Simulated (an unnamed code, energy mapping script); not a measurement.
**CrBr2: J from the energies of magnetic orders**

How strongly do the moments of CrBr2 couple under PBEsol+U (0.88 eV)? The plan is to run several orders and fit a Heisenberg model.

Main program and level: unnamed code; PBEsol with U = 0.88 eV on Cr d, ortho-atomic projectors; plane waves, U on orthogonalised atomic orbitals unless named otherwise, collinear spin, no spin–orbit coupling.

Most raw output is cut from this account.

## (1) The structure

It takes space group C2/m (No. 12, monoclinic). The conventional cell has a = 7.489 Å, b = 3.662 Å, c = 6.507 Å, α = 90.00°, β = 96.41°, γ = 90.00°. Cr has 6 Br at 2.55 to 3.20 Å nearest. Nearest to Br lie 3 Cr at 2.55 to 3.20 Å. Farther neighbours and most contacts between anions are not listed.

The cell comes from a database of computed structures, and need not be the one that the compound takes in experiment.

A Hubbard U penalises fractional filling of the shell. It raises the cost of virtual hops to the neighbours, so couplings that rest on such hops usually weaken.

## (2) Probe run

One run in the crystal's own cell, under PBEsol with U = 2.8 eV on Cr d, ortho-atomic projectors, shows which elements keep a moment. Transition or f elements with 0.3 μB or more enter the spin model; moments induced on other atoms do not.

Contents of input.yaml:

```yaml
crystal:
  lattice:
    - [3.744669, -1.831055, 0.0]
    - [3.744669, 1.831055, 0.0]
    - [-0.726847, 0.0, 6.465946]
  atoms:
    - { symbol: Cr, position: [0.0, 0.0, 0.0], spin: 3.0 }
    - { symbol: Br, position: [0.645774, 0.645774, 0.233228] }
    - { symbol: Br, position: [0.354226, 0.354226, 0.766772] }
magnetization:
  spin_polarized: true
kpoints:
  mp_grid: { grid: [8, 8, 4] }
hamiltonian:
  xc: pbesol
  hubbard:
    sites: [{ species: Cr, l: d, u_eff: 2.8 }]
    projectors: ortho-atomic
scf:
  occupations: { method: fermi_dirac, width: 0.05 }
output:
  eigenvalues: true
```

Run with:

```sh
$ dft run input.yaml --threads 4 --pin off --max-ram 8192MiB --backend cpu --events-out ev --progress --plain --runs-dir out
```

Run time: 4.2 s. Hardware: 4 threads of Arm Neoverse V2, shared host; peak memory 0.54 GiB; 14 s of CPU time.

Spin moment in the sphere by atom:

| atom | spin moment in the sphere (μB) |
| --- | --- |
| Cr1 | 3.58 |
| Br2 | -0.05 |
| Br3 | -0.05 |

The run ends ferromagnetic; Cr carries the moments.

## (3) Seed run in the crystal's own cell

A corrected shell can settle in several orbital fillings. One parallel run, with an occupation width a fifth wider than the orders use, therefore is to supply the occupation matrices. All orders start from them.

input.yaml, the sections that differ from step 2:

```yaml
kpoints:
  mp_grid: { grid: [8, 8, 5] }
hamiltonian:
  xc: pbesol
  hubbard:
    sites: [{ species: Cr, l: d, u_eff: 0.88 }]
    projectors: ortho-atomic
scf:
  occupations: { method: fermi_dirac, width: 0.06 }
# crystal, magnetization, output: as in step 2
```

Wall time 4.6 s (4 threads); peak memory 0.58 GiB.

Read from the output:

```yaml
final_state: ferromagnetic
electrons_in_the_corrected_shells: 4.735 e
largest_moment: 3.528 μB
```

## (4) Order 1: parallel, cell A of 6 atoms

Each cell gets its own parallel run on the same mesh, so that most of the mesh error cancels in the differences.

Contents of input.yaml:

```yaml
crystal:
  lattice:
    - [3.744669, -1.831055, 0.0]
    - [0.726847, 0.0, -6.465946]
    - [3.744669, 5.493165, 0.0]
  atoms:
    - { symbol: Cr, position: [0.0, 0.0, 0.0], spin: 3.0 }
    - { symbol: Cr, position: [0.5, 0.0, 0.5], spin: 3.0 }
    - { symbol: Br, position: [0.968661, 0.766772, 0.322887] }
    - { symbol: Br, position: [0.468661, 0.766772, 0.822887] }
    - { symbol: Br, position: [0.531339, 0.233228, 0.177113] }
    - { symbol: Br, position: [0.031339, 0.233228, 0.677113] }
magnetization:
  spin_polarized: true
kpoints:
  mp_grid: { grid: [7, 5, 4] }
hamiltonian:
  xc: pbesol
  hubbard:
    sites:
      - { species: Cr, l: d, u_eff: 0.88 }
      - { site: 0, l: d, u_eff: 0.88, starting_ns: [{ spin: up, occupation_matrix: cr1_major }, { spin: down, occupation_matrix: cr1_minor }] }
      - { site: 1, l: d, u_eff: 0.88, starting_ns: [{ spin: up, occupation_matrix: cr1_major }, { spin: down, occupation_matrix: cr1_minor }] }
    projectors: ortho-atomic
    occupation_matrices:
      cr1_major:
        matrix:
          - [0.992, 0.002, 0.0, 0.0, 0.0]
          - [0.002, 0.983, 0.0, -0.008, 0.0]
          - [0.0, 0.0, 0.537, 0.0, 0.277]
          - [0.0, -0.008, 0.0, 0.986, 0.0]
          - [0.0, 0.0, 0.277, 0.0, 0.825]
      cr1_minor:
        matrix:
          - [0.044, -0.008, 0.0, 0.004, 0.0]
          - [-0.008, 0.057, 0.0, 0.012, 0.0]
          - [0.0, 0.0, 0.161, 0.0, -0.075]
          - [0.004, 0.012, 0.0, 0.061, 0.0]
          - [0.0, 0.0, -0.075, 0.0, 0.087]
scf:
  occupations: { method: fermi_dirac, width: 0.05 }
output:
  eigenvalues: true
  write_density: true
  write_potential: true
  elf: true
  volumetric_format: npy
```

It took 17 s on 4 threads; peak memory 1.1 GiB; 67 s of CPU time.

Spin moment in the sphere by atom:

| atom | spin moment in the sphere (μB) |
| --- | --- |
| Cr1 | 3.53 |
| Cr2 | 3.53 |
| Br3 | -0.03 |
| Br4 | -0.03 |
| Br5 | -0.03 |
| Br6 | -0.03 |

The run ends ferromagnetic.

Spin density in the bc plane at fractional x = 0.000, with atoms of Cr and Br within 0.2 Å of it.

Ten even steps from '_' (0.0 e/Å³) to '@' (4.8 e/Å³), each cell a mean:
```
**::____________________________..++
..________________________________..
____________________________________
____________________________________
____________________________________
____________________________________
____________________________________
____________________________________
____________________________________
____________________________________
____________________________________
____________________________________
____________________________________
____________________________________
____________________________________
____________________________________
==::______________________________::
@@==..__________________________::##
```
Columns run along b (6.5 Å), rows up along c (6.6 Å). Atoms in or near the plane, at fractional coordinates: Cr at (0.00, 0.00), Br at (0.77, 0.32), Br at (0.23, 0.68).

ELF in the bc plane at fractional x = 0.000, with atoms of Cr and Br within 0.2 Å of it. It is the smooth field of the valence electrons, not physical close to the nuclei.

Values, 10 rows by 16 columns, each cell a mean:
```
0.74 0.47 0.20 0.22 0.23 0.16 0.08 0.02 0.00 0.01 0.02 0.05 0.10 0.14 0.34 0.68
0.20 0.34 0.64 0.78 0.78 0.72 0.56 0.24 0.03 0.01 0.01 0.03 0.07 0.10 0.12 0.18
0.42 0.77 0.75 0.34 0.38 0.81 0.85 0.60 0.13 0.01 0.01 0.01 0.02 0.03 0.05 0.11
0.42 0.77 0.75 0.30 0.27 0.76 0.87 0.63 0.15 0.01 0.01 0.03 0.03 0.03 0.03 0.08
0.15 0.47 0.74 0.81 0.82 0.80 0.64 0.26 0.03 0.12 0.35 0.48 0.50 0.41 0.22 0.08
0.10 0.07 0.17 0.27 0.30 0.24 0.10 0.02 0.18 0.62 0.83 0.82 0.75 0.82 0.75 0.41
0.23 0.04 0.02 0.02 0.01 0.01 0.01 0.05 0.43 0.82 0.88 0.37 0.05 0.38 0.82 0.66
0.19 0.08 0.05 0.04 0.02 0.01 0.01 0.02 0.28 0.71 0.86 0.74 0.54 0.71 0.82 0.54
0.32 0.22 0.12 0.10 0.06 0.02 0.01 0.01 0.05 0.27 0.50 0.63 0.66 0.56 0.31 0.23
0.86 0.64 0.25 0.12 0.07 0.03 0.01 0.00 0.00 0.02 0.05 0.10 0.15 0.16 0.43 0.79
```
Columns run along b (6.5 Å), rows up along c (6.6 Å). Atoms in or near the plane, at fractional coordinates: Cr at (0.00, 0.00), Br at (0.77, 0.32), Br at (0.23, 0.68).

## (5) Run 2 (compensated +−; cell A, 6 atoms)

This order reverses 2 of the 2 neighbours at 3.66 Å, 2 of the 4 neighbours at 4.17 Å and 0 of the 2 neighbours at 6.51 Å, counted for an average magnetic atom.

Changes to input.yaml since step 4:

```diff
@@ -7,3 +7,3 @@
     - { symbol: Cr, position: [0.0, 0.0, 0.0], spin: 3.0 }
-    - { symbol: Cr, position: [0.5, 0.0, 0.5], spin: 3.0 }
+    - { symbol: Cr, position: [0.5, 0.0, 0.5], spin: -3.0 }
     - { symbol: Br, position: [0.968661, 0.766772, 0.322887] }
@@ -22,3 +22,3 @@
       - { site: 0, l: d, u_eff: 0.88, starting_ns: [{ spin: up, occupation_matrix: cr1_major }, { spin: down, occupation_matrix: cr1_minor }] }
-      - { site: 1, l: d, u_eff: 0.88, starting_ns: [{ spin: up, occupation_matrix: cr1_major }, { spin: down, occupation_matrix: cr1_minor }] }
+      - { site: 1, l: d, u_eff: 0.88, starting_ns: [{ spin: up, occupation_matrix: cr1_minor }, { spin: down, occupation_matrix: cr1_major }] }
     projectors: ortho-atomic
```

Elapsed: 18 s, on 4 threads; peak memory 1.1 GiB.

Spin moment in the sphere by atom:

| atom | spin moment in the sphere (μB) |
| --- | --- |
| Cr1 | 3.50 |
| Cr2 | -3.50 |
| Br3 | -0.01 |
| Br4 | 0.01 |
| Br5 | 0.01 |
| Br6 | -0.01 |

The run ends antiferromagnetic, 14.28 meV a magnetic atom below the parallel order of its cell.

Spin density in the bc plane at fractional x = 0.000, with atoms of Cr and Br within 0.2 Å of it.

Ten even steps from '0' (0.0 e/Å³) to '9' (4.8 e/Å³), each cell a mean:
```
620000000000000015
100000000000000001
000000000000000000
000000000000000000
000000000000000000
000000000000000000
000000000000000000
000000000000000000
000000000000000000
000000000000000000
000000000000000000
000000000000000000
000000000000000000
000000000000000000
000000000000000000
000000000000000000
420000000000000002
941000000000000027
```
Columns run along b (6.5 Å), rows up along c (6.6 Å). Atoms in or near the plane, at fractional coordinates: Cr at (0.00, 0.00), Br at (0.77, 0.32), Br at (0.23, 0.68).

ELF in the bc plane at fractional x = 0.000, with atoms of Cr and Br within 0.2 Å of it. It is the smooth field of the valence electrons, not physical close to the nuclei.

Ten even steps from '0' (0.00) to '9' (0.93), each cell a mean:
```
973111000000001258
521344310000001125
125788751000000111
268989974000000001
488525996100000001
488202997200000001
478525996100000000
268989984000222100
036888751014677530
002344310048999863
100000000279966885
200000000489600686
200000000489710587
200000000279966885
111000000147899862
321100000014566412
862110000000122137
984110000000001269
```
Columns run along b (6.5 Å), rows up along c (6.6 Å). Atoms in or near the plane, at fractional coordinates: Cr at (0.00, 0.00), Br at (0.77, 0.32), Br at (0.23, 0.68).

## (6) Order 3: parallel, cell B of 6 atoms

A new cell needs its own zero of energy.

This run holds the same structure in another cell (a 4.168 → 3.662 Å, b 6.507 → 7.367 Å, c 6.648 → 7.489 Å, α 86.4 → 114.2°, β 81.8 → 90.0°, γ 84.2 → 104.4°).

Contents of input.yaml:

```yaml
crystal:
  lattice:
    - [0.0, -3.66211, 0.0]
    - [-3.017822, 1.831055, -6.465946]
    - [7.489338, 0.0, 0.0]
  atoms:
    - { symbol: Cr, position: [0.0, 0.0, 0.0], spin: 3.0 }
    - { symbol: Cr, position: [0.5, 0.0, 0.5], spin: 3.0 }
    - { symbol: Br, position: [0.883386, 0.766772, 0.52916] }
    - { symbol: Br, position: [0.383386, 0.766772, 0.02916] }
    - { symbol: Br, position: [0.616614, 0.233228, 0.97084] }
    - { symbol: Br, position: [0.116614, 0.233228, 0.47084] }
magnetization:
  spin_polarized: true
kpoints:
  mp_grid: { grid: [8, 8, 4] }
hamiltonian:
  xc: pbesol
  hubbard:
    sites:
      - { species: Cr, l: d, u_eff: 0.88 }
      - { site: 0, l: d, u_eff: 0.88, starting_ns: [{ spin: up, occupation_matrix: cr1_major }, { spin: down, occupation_matrix: cr1_minor }] }
      - { site: 1, l: d, u_eff: 0.88, starting_ns: [{ spin: up, occupation_matrix: cr1_major }, { spin: down, occupation_matrix: cr1_minor }] }
    projectors: ortho-atomic
    occupation_matrices:
      cr1_major:
        matrix:
          - [0.992, 0.002, 0.0, 0.0, 0.0]
          - [0.002, 0.983, 0.0, -0.008, 0.0]
          - [0.0, 0.0, 0.537, 0.0, 0.277]
          - [0.0, -0.008, 0.0, 0.986, 0.0]
          - [0.0, 0.0, 0.277, 0.0, 0.825]
      cr1_minor:
        matrix:
          - [0.044, -0.008, 0.0, 0.004, 0.0]
          - [-0.008, 0.057, 0.0, 0.012, 0.0]
          - [0.0, 0.0, 0.161, 0.0, -0.075]
          - [0.004, 0.012, 0.0, 0.061, 0.0]
          - [0.0, 0.0, -0.075, 0.0, 0.087]
scf:
  occupations: { method: fermi_dirac, width: 0.05 }
output:
  eigenvalues: true
```

Wall time 13 s (4 threads); peak memory 1.1 GiB; 49 s of CPU time.

The run ends ferromagnetic. For each magnetic atom its energy differs from the parallel run of the first cell by 0.03 meV, an error that one common reference would have brought in.

## (7) Compensated +− start in cell B (6 atoms)

This order reverses 0 of the 2 neighbours at 3.66 Å, 4 of the 4 neighbours at 4.17 Å and 2 of the 2 neighbours at 6.51 Å, counted for an average magnetic atom.

Changes to input.yaml since step 6:

```diff
@@ -7,3 +7,3 @@
     - { symbol: Cr, position: [0.0, 0.0, 0.0], spin: 3.0 }
-    - { symbol: Cr, position: [0.5, 0.0, 0.5], spin: 3.0 }
+    - { symbol: Cr, position: [0.5, 0.0, 0.5], spin: -3.0 }
     - { symbol: Br, position: [0.883386, 0.766772, 0.52916] }
@@ -22,3 +22,3 @@
       - { site: 0, l: d, u_eff: 0.88, starting_ns: [{ spin: up, occupation_matrix: cr1_major }, { spin: down, occupation_matrix: cr1_minor }] }
-      - { site: 1, l: d, u_eff: 0.88, starting_ns: [{ spin: up, occupation_matrix: cr1_major }, { spin: down, occupation_matrix: cr1_minor }] }
+      - { site: 1, l: d, u_eff: 0.88, starting_ns: [{ spin: up, occupation_matrix: cr1_minor }, { spin: down, occupation_matrix: cr1_major }] }
     projectors: ortho-atomic
```

Run time: 12 s. Hardware: 4 threads; peak memory 1.1 GiB.

The run ends antiferromagnetic, 12.11 meV a magnetic atom below the parallel order of its cell.

## (8) Order 5: parallel, cell C of 6 atoms

The parallel order again, as the reference for this cell.

This run holds the same structure in another cell (b 7.367 → 4.168 Å, c 7.489 → 13.013 Å, α 114.2 → 95.8°, γ 104.4 → 116.1°).

Contents of input.yaml:

```yaml
crystal:
  lattice:
    - [0.0, -3.66211, 0.0]
    - [-3.744669, 1.831055, 0.0]
    - [1.453694, 0.0, -12.931892]
  atoms:
    - { symbol: Cr, position: [0.0, 0.0, 0.5], spin: 3.0 }
    - { symbol: Cr, position: [0.0, 0.0, 0.0], spin: 3.0 }
    - { symbol: Br, position: [0.354226, 0.708452, 0.383386] }
    - { symbol: Br, position: [0.354226, 0.708452, 0.883386] }
    - { symbol: Br, position: [0.645774, 0.291548, 0.116614] }
    - { symbol: Br, position: [0.645774, 0.291548, 0.616614] }
magnetization:
  spin_polarized: true
kpoints:
  mp_grid: { grid: [8, 8, 3] }
hamiltonian:
  xc: pbesol
  hubbard:
    sites:
      - { species: Cr, l: d, u_eff: 0.88 }
      - { site: 0, l: d, u_eff: 0.88, starting_ns: [{ spin: up, occupation_matrix: cr1_major }, { spin: down, occupation_matrix: cr1_minor }] }
      - { site: 1, l: d, u_eff: 0.88, starting_ns: [{ spin: up, occupation_matrix: cr1_major }, { spin: down, occupation_matrix: cr1_minor }] }
    projectors: ortho-atomic
    occupation_matrices:
      cr1_major:
        matrix:
          - [0.992, 0.002, 0.0, 0.0, 0.0]
          - [0.002, 0.983, 0.0, -0.008, 0.0]
          - [0.0, 0.0, 0.537, 0.0, 0.277]
          - [0.0, -0.008, 0.0, 0.986, 0.0]
          - [0.0, 0.0, 0.277, 0.0, 0.825]
      cr1_minor:
        matrix:
          - [0.044, -0.008, 0.0, 0.004, 0.0]
          - [-0.008, 0.057, 0.0, 0.012, 0.0]
          - [0.0, 0.0, 0.161, 0.0, -0.075]
          - [0.004, 0.012, 0.0, 0.061, 0.0]
          - [0.0, 0.0, -0.075, 0.0, 0.087]
scf:
  occupations: { method: fermi_dirac, width: 0.05 }
output:
  eigenvalues: true
```

Elapsed: 11 s, on 4 threads; peak memory 0.94 GiB.

The run ends ferromagnetic. For each magnetic atom its energy differs from the parallel run of the first cell by 0.02 meV, an error that one common reference would have brought in.

[end of part 1 of 2]

[Logs and program files are shortened in this print: banners, set-up blocks, solver, clock and traceback lines can be left out without a mark of their own.]

[Logs are printed without paths, hosts, clocks, repeated set-up lines and the standing remarks that a program may print on its own settings, such as how far it seeks lower states.]

[Hosts, paths, dates, database ids (printed as entryN), source tags and the programs' standing remarks are cut or masked in the printed files.]

[Where a cell is said to come from a database of computed structures, the database is the Materials Project.]
